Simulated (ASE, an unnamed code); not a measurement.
# Random fluorite-type alloy of CaF2 and CdF2 (96 atoms): a short ab initio trajectory, part 2 of 2

How do the atoms of random fluorite-type alloy of CaF2 and CdF2 (96 atoms) move, and what local order do they keep?

unnamed code; Kohn-Sham DFT, PBE, PAW (set soft_2), plane waves.

The cell: 28 Ca, 64 F and 4 Cd. The host structure and its lattice constant were typed by rule, without a check against the phase diagram. The Brillouin zone is sampled at Γ only, in a cell whose shortest periodic width is 11 Å.

So far. Step 2 (Dynamics started at 900 K): Over the second half of 63 fs the temperature averages 644 K, rising from about 599 to 699 K (means over the first and last quarter of that half). From first frame to last F has the largest mean square displacement, 0.12 Å² at the end; the farthest move is 0.76 Å. The mean temperature of 644 K lies well off the 900 K of the input, so the thermostat hasn't yet brought the run to equilibrium. The run spans 0.06 ps, too short for its means to be equilibrium values.

## (3) Distances and neighbours late in the run

The g(r) is a mean over the second half; what follows it is taken at the last frame.

Density 3.57 g/cm³, 13.52 Å³ an atom.

Mean of 17 frames. g(r), total and by pair (bins of 0.2 Å):

```csv
r (Å),total,F-F,F-Ca,F-Cd,Ca-Ca,Ca-Cd,Cd-Cd
2.00,0.10,0.00,0.22,0.25,0.00,0.00,0.00
2.20,2.02,0.00,4.46,5.26,0.00,0.00,0.00
2.40,2.39,0.57,4.79,4.99,0.00,0.00,0.00
2.60,1.89,2.50,1.81,1.29,0.00,0.00,0.00
2.80,1.20,2.47,0.25,0.08,0.00,0.00,0.00
3.00,0.39,0.86,0.02,0.00,0.00,0.00,0.00
3.20,0.05,0.11,0.00,0.00,0.00,0.00,0.00
3.40,0.16,0.36,0.00,0.00,0.00,0.07,0.00
3.60,0.69,1.19,0.00,0.00,1.28,2.21,0.00
3.80,1.86,2.41,0.00,0.12,7.13,6.60,11.05
4.00,1.35,1.90,0.09,0.20,4.17,3.92,1.97
4.20,0.79,0.63,1.10,0.77,0.40,0.35,0.00
4.40,1.63,0.52,3.06,3.65,0.02,0.00,0.00
4.60,2.05,0.90,3.71,3.76,0.00,0.00,0.00
4.80,0.97,0.91,1.35,0.76,0.00,0.00,0.00
5.00,0.33,0.54,0.15,0.30,0.06,0.18,0.00
5.20,0.21,0.39,0.01,0.00,0.36,0.25,0.00
5.40,0.52,0.69,0.06,0.00,1.69,1.99,0.00
5.60,0.62,0.63,0.51,0.58,0.92,1.16,0.00
5.80,1.23,0.95,1.79,1.84,0.15,0.03,0.00
6.00,1.72,1.79,2.08,2.08,0.00,0.10,0.00
6.20,1.19,1.79,0.88,0.84,0.05,0.00,0.00
6.40,0.81,1.42,0.16,0.20,0.91,0.95,2.72
6.60,1.21,1.61,0.11,0.07,3.79,4.82,0.36
6.80,1.27,1.32,0.75,0.65,3.25,2.72,2.82
7.00,1.17,0.53,1.96,2.13,0.57,0.60,0.00
7.20,0.84,0.17,1.72,1.69,0.06,0.03,0.00
7.40,0.39,0.24,0.59,0.49,0.22,0.19,0.27
```

Bonds by pair of elements; cutoffs follow the first minimum of g(r), held within bounds set by covalent radii, and pairs that aren't listed don't count as bonded:

```csv
pair A-B,cutoff (Å),bonds,mean length (Å),spread (Å),shortest (Å),B about A,A about B
F-Ca,3.18,224,2.38,0.167,2.00,3.5,8
F-Cd,2.91,32,2.34,0.14,2.13,0.5,8
```

How many atoms have how many bonded neighbours:

```csv
element,mean,4,8
Ca,8,0,28
Cd,8,0,4
F,4,64,0
```

Bond angles, per cent of each kind in bins of 5°:

```csv
angle (°),F-Ca-F,Ca-F-Ca,F-Cd-F,Ca-F-Cd
55–60,0.6,0.0,0.9,0.0
60–65,4.9,0.0,3.6,0.0
65–70,15.2,0.0,8.9,0.0
70–75,13.4,0.0,25.0,0.0
75–80,7.1,0.0,4.5,0.0
80–85,1.5,0.0,0.0,0.0
85–90,0.1,0.0,0.0,0.0
90–95,0.9,1.4,0.0,0.0
95–100,2.0,6.5,0.0,3.6
100–105,8.3,20.4,10.7,21.4
105–110,11.7,27.6,10.7,21.4
110–115,12.4,27.2,17.0,36.9
115–120,5.4,9.5,3.6,13.1
120–125,1.5,6.5,0.9,3.6
125–130,0.6,1.0,0.0,0.0
130–135,0.0,0.0,0.0,0.0
135–140,0.0,0.0,0.0,0.0
140–145,0.0,0.0,0.0,0.0
145–150,0.0,0.0,0.0,0.0
150–155,0.0,0.0,0.0,0.0
155–160,0.1,0.0,0.0,0.0
160–165,0.8,0.0,0.9,0.0
165–170,4.2,0.0,0.9,0.0
170–175,6.1,0.0,8.9,0.0
175–180,3.1,0.0,3.6,0.0
```

Bond angles (no mean is given where the spread exceeds 20°):

```csv
angle,count,mean (°),spread (°)
F-Ca-F,784,-,-
Ca-F-Ca,294,109,6.7
F-Cd-F,112,-,-
Ca-F-Cd,84,110,5.8
Cd-F-Cd,6,110,3.7
```

First main peaks of g(r), for some of the pairs, lie near 2.68 Å (F-F), 2.32 Å (F-Ca), 2.28 Å (F-Cd), 3.86 Å (Ca-Ca) and 3.82 Å (Ca-Cd). With the cutoffs above, all Ca atoms have 8, all Cd atoms have 8 and all F atoms have 4 bonded neighbours.

## (4) Single point at the last frame

The last frame is solved once more, with the analyses that the dynamics left out.

The input, input.yaml:

```yaml
crystal:
  lattice:
    - [10.9078, 0.0, 0.0]
    - [0.0, 10.9078, 0.0]
    - [0.0, 0.0, 10.9078]
  atoms:
    - { symbol: Ca, position: [0.00628, 0.98726, 0.0102] }
    - { symbol: F, position: [0.11768, 0.15648, 0.126] }
    - { symbol: F, position: [0.392, 0.35757, 0.36879] }
    - { symbol: Ca, position: [0.99267, 0.24834, 0.25284] }
    [... 86 atom lines left out ...]
    - { symbol: Ca, position: [0.75709, 0.49727, 0.75162] }
    - { symbol: F, position: [0.89419, 0.60815, 0.87133] }
    - { symbol: F, position: [0.60714, 0.87487, 0.61655] }
    - { symbol: Ca, position: [0.74771, 0.75021, 0.51756] }
    - { symbol: F, position: [0.86522, 0.85339, 0.63121] }
    - { symbol: F, position: [0.64255, 0.62473, 0.87526] }
kpoints:
  mp_grid: { grid: [1, 1, 1] }
hamiltonian:
  xc: pbe
scf:
  occupations: { method: fixed }
output:
  forces: true
  stress: true
  populations: true
  dos:
    method: { smearing: { sigma: 0.15 } }
    de: 0.1
    projected: { site_lists: { Ca: [Ca], Cd: [Cd], F: [F] } }
  eigenvalues: true
  bader: true
  write_density: true
  write_potential: true
  volumetric_format: npy
```

Launch:

```
$ dft run input.yaml --threads 4 --pin off --max-ram 8192MiB --backend cpu --events-out ev --progress --plain --runs-dir out
```

Numbers of over 12 decimals in the logs are rounded to 6 here.

Output:

```text
[...]
Crystal: 96 atoms, lattice volume = 1297.811 Å³
Basis set: ecut = 420 eV, 25413 PW (Γ), exchange–correlation on 150×150×150 points (8 copies of the dense FFT grid, shifted against one another)
Bands: 500, of which v1, the nominal top of the filled ones, is band 404 counted from 1 (403 counted from 0)
Symmetry: 1 space group operations
[...]
k-points: 1
[...]
SCF iter   1: F=—  HF=-135793.510521 eV  |F-HF|=—  |Δ(HF+E_count)|=         —  Δρ=1.05e-3  dr2=1.22e-2  ethr=1.77e-3  ⟨swp⟩=5.0  Hψ=1602  notcnv=0  defer=94
[...]
SCF iter   8: F=-135793.518037 eV  HF=-135793.518037 eV  |F-HF|=1.44e-8  |Δ(HF+E_count)|=   2.04e-7  Δρ=1.86e-6  dr2=3.25e-8  ethr=1.24e-11  ⟨swp⟩=20.0  Hψ=4466  notcnv=0
SCF 1 converged in 8 iterations: F = -135793.518037 eV  dr2 = 3.25e-8
[...]
SCF converged after 8 iterations
Free energy (F): -135793.518037 eV
[...]
Internal energy: -135793.518037 eV  (E = F + TS)
E sigma→0 (E₀):  -135793.518037 eV
Fermi energy:    4.377999 eV
[...]
--- Forces (eV/Å), atoms counted from 1 ---
  atom   1  Ca    -0.40241991     0.97214106    -0.64607146
  atom   2  F     -0.32276065    -1.29592072     0.06704613
  atom   3  F     -1.39506862     0.58317051     0.66945279
  atom   4  Ca     0.00768668     0.18076591     0.32308287
  atom   5  F      1.08599941    -0.61870050    -0.37725681
  atom   6  F      0.79952325    -0.28361688     1.02668374
  atom   7  Ca     0.64676213     0.89705106    -0.43555839
  atom   8  F      0.23344381     0.26033955    -0.16132423
  atom   9  F      0.63894251    -0.55770133     0.40356276
  atom  10  Ca     0.64554002     1.51377575    -0.43342068
  atom  11  F     -0.48178679     0.02016029     0.02839726
  atom  12  F     -0.38560288    -0.71987132     0.21889820
  atom  13  Ca     0.68144301    -0.21326968     0.34441231
  atom  14  F      0.92002864    -0.27319902    -0.55660394
[...]
atom  95  F     -0.28734165     1.54950387     0.41399204
  atom  96  F     -0.13866065    -0.18076355     0.67765801
  max |Σ_I F_I| component: 3.71e-5 eV/Å
--- Stress (GPa, compression-positive) ---
        6.480242      -0.175155       0.474039
       -0.175155       5.877933      -0.728872
        0.474039      -0.728872       5.935036
  P = ⅓ Tr σ = 6.0977 GPa (60.977 kbar)
--- Band table (eV) ---
[...]
--- Löwdin populations: 96 sites ---
  site symbol       q [e]
     0     Ca      8.2567
     1      F      7.7666
     2      F      7.7649
[...]
95      F      7.7232
  spilling = 0.008073 (of n_electrons = 808.000000)
--- Bader charges: 96 sites ---
  site symbol  charge [e]  shift [e]
     0     Ca      1.6492     0.0005
     1      F     -0.8241     0.0003
     2      F     -0.8287     0.0002
[...]
95      F     -0.7700     0.0008
  estimated error of the sums over rays = 3.7e-4 e
```

Wall time 2.4 min (4 threads of Arm Neoverse V2, shared host); peak memory 1.9 GiB.

Numbers from this run:

* free energy: -135793.5180 eV
* free energy per atom: -1414.5158 eV/atom
* SCF cycles: 8
* pressure: 6.098 GPa
* r.m.s. force component: 0.7016 eV/Å
* longest force: 3.599 eV/Å
* Fermi energy: 4.378 eV
* gap (highest filled to lowest empty level): 4.96 eV
* spilling of the projection: 0.008073

Length of the force by element:

```csv
element,coordination,atoms,mean length of the force (eV/Å),spread,least,most
Ca,all,28,1.21,0.685,0.370,3.60
Cd,all,4,1.38,0.599,0.623,2.14
F,all,64,1.00,0.469,0.273,2.14
```

Löwdin charges by element (they lack the spilled electrons, 0.068 e an atom on average):

```csv
element,coordination,atoms,mean charge (e),spread,least,most
Ca,all,28,1.74,0.0025,1.74,1.75
Cd,all,4,1.56,0.0042,1.55,1.56
F,all,64,-0.758,0.0116,-0.771,-0.723
```

Charge against the make-up of the first shell:

```csv
Ca neighbours of F,atoms,mean charge (e)
2,6,-0.733
3,20,-0.75
4,38,-0.766
```

Bader charges by element:

```csv
element,coordination,atoms,mean Bader charge (e),spread,least,most
Ca,all,28,1.65,0.0093,1.63,1.67
Cd,all,4,1.47,0.0031,1.47,1.47
F,all,64,-0.815,0.0171,-0.841,-0.77
```

Density of states as counts of states in windows of 1 eV (from the Fermi level), total and the larger projections:

```csv
from (eV),to (eV),total,F p,Cd d
-10,-6,0.0,0.0,0.0
-6,-5,29.6,4.8,24.5
-5,-4,13.5,4.5,8.4
-4,-3,35.2,31.6,1.3
-3,-2,133.1,125.2,1.8
-2,-1,136.6,130.7,2.0
-1,0,73.7,71.1,1.5
0,1,2.3,2.0,0.3
1,4,0.0,0.0,0.0
4,5,1.1,0.1,0.0
```

With fixed occupations the program's Fermi level is the highest filled level; weight inside the gap is the broadening of levels at its edges.

Between -26 and -10 eV lie 296 more states.

The stored curve holds about 720 of the 808 electrons; the rest, give or take the few that broadening carries across the Fermi level, lie in deeper levels below its range.

The levels nearest the highest filled one (over half full), pooled over k-points and spins:

```csv
level less the highest filled one (eV),occupation
-0.368,2
-0.361,2
-0.324,2
-0.221,2
-0.0344,2
0,2
4.96,0
5.75,0
6.31,0
6.82,0
7.04,0
7.14,0
```

Valence density in the ac plane at fractional y = 0.497, with atoms of Ca and Cd within 0.2 Å of it. It is the smooth field of the valence electrons, not physical close to the nuclei.

Values in e/Å³, 13 rows by 16 columns, each cell a mean:
```
 2  0  0  0  0  0  0  6 14  2  0  0  0  0  0  1
 0  0  0  0  0  0  0  0  1  0  0  0  0  0  0  0
 0  0  0  2  3  1  0  0  0  0  0  2  3  1  0  0
 0  0  0  2  4  1  0  0  0  0  0  2  4  1  0  0
 0  0  0  0  0  0  0  0  0  0  0  0  0  0  0  0
 2  0  0  0  0  0  0  2  2  0  0  0  0  0  0  2
13  1  0  0  0  0  0  3  3  0  0  0  0  0  1 11
 2  0  0  0  0  0  0  0  0  0  0  0  0  0  0  2
 0  0  0  1  1  0  0  0  0  0  0  1  2  0  0  0
 0  0  0  3  5  1  0  0  0  0  0  4  4  0  0  0
 0  0  0  1  1  0  0  0  0  0  0  1  1  0  0  0
 0  0  0  0  0  0  0  0  0  0  0  0  0  0  0  0
 4  1  0  0  0  0  0  3  7  1  0  0  0  0  0  3
```
Columns run along a (10.9 Å), rows up along c (10.9 Å). Atoms in or near the plane, at fractional coordinates: Ca at (0.00, 0.01), Ca at (0.25, 0.26), Cd at (0.99, 0.49), Ca at (0.26, 0.76), Cd at (0.51, 0.98), Ca at (0.74, 0.27), Ca at (0.49, 0.52), Ca at (0.76, 0.75).

Electrostatic potential energy in the ac plane at fractional y = 0.497, with atoms of Ca and Cd within 0.2 Å of it. With pseudopotentials it is smooth inside the atoms' cores, unlike the true potential.

Values in eV, 13 rows by 16 columns, each cell a mean:
```
-20   2  10  11  11  11   5 -16 -22  -8   8  10  10  10   5 -15
  8  10  10   7   6   9   9   3  -1   6   9   7   6   9  10   9
 11  11   5 -20 -31  -4   9  10  10  10   5 -19 -30  -4   9  11
 11  11   5 -24 -37  -6   8  10  11  11   5 -26 -39  -8   9  11
 10  11  10   6   4   8   9   6   7  10  10   5   2   8  11  10
 -7   5  11  11  11  10   2 -26 -24   3  10  11  11  11   6  -6
-20  -2  10  11  11   9   0 -33 -31   2  10  11  11  10  -1 -19
 -5   7  11  10   9  10   9   4   4   9  11   9   8  10   7  -4
 10  11   8  -5 -11   4  10  11  11  11   5 -16 -17   4  10  10
 11  11   3 -34 -45  -8   8  11  11   9  -1 -38 -40  -3   9  11
 11  11   7  -7 -13   3  10  11  11  11   8  -2  -3   7  10  10
 -2   7  10   9   9  11  11   8   7  10  11  10  10  11   8   0
-40  -4   9  11  11  11   7 -10 -16  -3   9  11  11  10   1 -34
```
Columns run along a (10.9 Å; values clipped at the 3rd and 97th percentile), rows up along c (10.9 Å). Atoms in or near the plane, at fractional coordinates: Ca at (0.00, 0.01), Ca at (0.25, 0.26), Cd at (0.99, 0.49), Ca at (0.26, 0.76), Cd at (0.51, 0.98), Ca at (0.74, 0.27), Ca at (0.49, 0.52), Ca at (0.76, 0.75).

Mean Löwdin charges: Ca +1.74, Cd +1.56, F -0.76 e (they miss 0.81 % of the electrons, so they add up to more than the cell's charge). The charge on F changes by -0.016 e for each Ca neighbour that takes the place of another kind, on average. Mean Bader charges: Ca +1.65, Cd +1.47, F -0.81 e.

The surroundings of Cd82, one of the 4 Cd atoms, nearest first, numbered as they follow in the input and with coordinates relative to it.

```csv
atom,x,y,z,distance (Å),bonds,Löwdin charge (e),Fx,Fy,Fz (eV/Å)
Cd82,0.00,0.00,0.00,0.00,8,1.55,-0.32,-0.82,-0.47
F81,-1.29,1.34,1.23,2.23,4,-0.75,-0.14,0.23,-0.05
F83,1.38,1.26,1.27,2.26,4,-0.74,-0.80,1.38,-0.91
F96,-1.23,-1.28,-1.45,2.29,4,-0.72,-0.14,-0.18,0.68
F74,-1.41,-1.32,1.24,2.30,4,-0.73,-0.21,-0.47,0.33
F87,1.21,1.38,-1.38,2.30,4,-0.74,1.16,-0.60,0.69
F78,1.27,-1.41,1.37,2.34,4,-0.75,0.07,0.06,-0.44
F89,-1.32,1.23,-1.57,2.39,4,-0.75,-0.62,0.77,0.14
F92,1.52,-1.46,-1.50,2.58,4,-0.74,-0.11,0.50,0.14
```

The column of bonds counts only the pairs F-Ca within 3.18 Å, F-Cd within 2.91 Å; other neighbours, such as metal atoms beside each other in a compound, aren't counted, and periodic images can show an atom twice.

## (5) Other settings

Changed here: basis.xc_grid = 4, scf.mixing.algorithm = "anderson" and scf.mixing.beta = 0.5.

input.yaml, the sections that differ from step 4:

```yaml
scf:
  occupations: { method: fixed }
  mixing: { algorithm: anderson, beta: 0.5 }
output:
  forces: true
  stress: true
  populations: intrinsic
  dos:
    method: { smearing: { sigma: 0.08 } }
    de: 0.1
    projected: { site_lists: { Ca: [Ca], Cd: [Cd], F: [F] } }
  eigenvalues: true
basis:
  xc_grid: 4
# crystal, kpoints, hamiltonian: as in step 4
```

Output:

```text
[...]
Crystal: 96 atoms, lattice volume = 1297.811 Å³
Basis set: ecut = 420 eV, 25413 PW (Γ), exchange–correlation on 300×300×300 points (64 copies of the dense FFT grid, shifted against one another)
Bands: 500, of which v1, the nominal top of the filled ones, is band 404 counted from 1 (403 counted from 0)
Symmetry: 1 space group operations
[...]
k-points: 1
[...]
SCF iter   1: F=—  HF=-135793.511331 eV  |F-HF|=—  |Δ(HF+E_count)|=         —  Δρ=1.05e-3  dr2=1.22e-2  ethr=1.77e-3  ⟨swp⟩=5.0  Hψ=1602  notcnv=0  defer=94
[...]
SCF iter   8: F=-135793.518909 eV  HF=-135793.518909 eV  |F-HF|=1.07e-7  |Δ(HF+E_count)|=   5.25e-7  Δρ=2.11e-6  dr2=3.24e-8  ethr=1.24e-11  ⟨swp⟩=16.0  Hψ=3043  notcnv=0
SCF 1 converged in 8 iterations: F = -135793.518909 eV  dr2 = 3.24e-8
[...]
SCF converged after 8 iterations
Stability not checked: this state was not tested for a lower state beside it, because the mixer in use, unlike msr1, does not test its closes by its own steps (another_mixer; see scf.mixing.algorithm and scf.lower_state_search)
Free energy (F): -135793.518909 eV
[...]
Internal energy: -135793.518909 eV  (E = F + TS)
E sigma→0 (E₀):  -135793.518909 eV
Fermi energy:    4.378004 eV
[...]
--- Forces (eV/Å), atoms counted from 1 ---
  atom   1  Ca    -0.40244952     0.97215866    -0.64607900
  atom   2  F     -0.32276055    -1.29592879     0.06705119
  atom   3  F     -1.39507379     0.58317149     0.66947632
  atom   4  Ca     0.00770414     0.18076892     0.32310919
  atom   5  F      1.08599563    -0.61870354    -0.37725393
  atom   6  F      0.79953863    -0.28361921     1.02668890
  atom   7  Ca     0.64674340     0.89706706    -0.43555355
  atom   8  F      0.23344157     0.26032708    -0.16133283
  atom   9  F      0.63895059    -0.55771164     0.40358528
  atom  10  Ca     0.64555902     1.51379224    -0.43345304
  atom  11  F     -0.48177047     0.02015914     0.02840049
  atom  12  F     -0.38559635    -0.71985844     0.21889912
  atom  13  Ca     0.68145223    -0.21329757     0.34440021
  atom  14  F      0.92002081    -0.27320297    -0.55658841
[...]
atom  95  F     -0.28734839     1.54950046     0.41400077
  atom  96  F     -0.13865999    -0.18076772     0.67765569
  max |Σ_I F_I| component: 3.99e-5 eV/Å
--- Stress (GPa, compression-positive) ---
        6.480296      -0.175170       0.474031
       -0.175170       5.877983      -0.728859
        0.474030      -0.728859       5.935100
  P = ⅓ Tr σ = 6.0978 GPa (60.978 kbar)
--- Band table (eV) ---
[...]
--- intrinsic populations: 96 sites ---
  site symbol       q [e]
     0     Ca      8.2575
     1      F      7.8722
     2      F      7.8714
[...]
95      F      7.8037
  spilling = 0.000000 (of n_electrons = 808.000000)
```

The job ended after 33 s (4 threads; peak memory 2.6 GiB).

Geometry and reference: those of the single point at the last frame.

Forces differ from those of the single point at the last frame by 0.013 meV/Å r.m.s., 0.0018 % of their size.

## (6) Results

```
mean temperature, second half                    : 643.9 K
temperature swing, second half                   : 46.26 K
mean pressure, second half                       : 6.545 GPa
free energy per atom                             : -1414.5158 eV/atom
density                                          : 3.567 g/cm³
pressure                                         : 6.098 GPa
r.m.s. force component                           : 0.7016 eV/Å
gap (highest filled to lowest empty level) : 4.96 eV
wall time of the 3 DFT runs                      : 18 min
```

What this shows: Over the second half of 63 fs the temperature averages 644 K, rising from about 599 to 699 K (means over the first and last quarter of that half). The mean temperature of 644 K lies well off the 900 K of the input, so the thermostat hasn't yet brought the run to equilibrium. The run spans 0.06 ps, too short for its means to be equilibrium values. With the cutoffs above, all Ca atoms have 8, all Cd atoms have 8 and all F atoms have 4 bonded neighbours. The highest filled and lowest empty levels differ by 4.96 eV at Γ alone; the mesh holds the band edges only if they fold onto it, so the gap at this level can be narrower or closed, while semilocal functionals tend to narrow gaps against experiment.

**Limits.** The pressure of 6.1 GPa is that of one thermal frame at a volume set beforehand, without the kinetic term.

[Logs are printed without paths, hosts, clocks, repeated set-up lines and the standing remarks that a program may print on its own settings, such as how far it seeks lower states.]

[Hosts, paths, dates, database ids (printed as entryN), source tags and the programs' standing remarks are cut or masked in the printed files.]
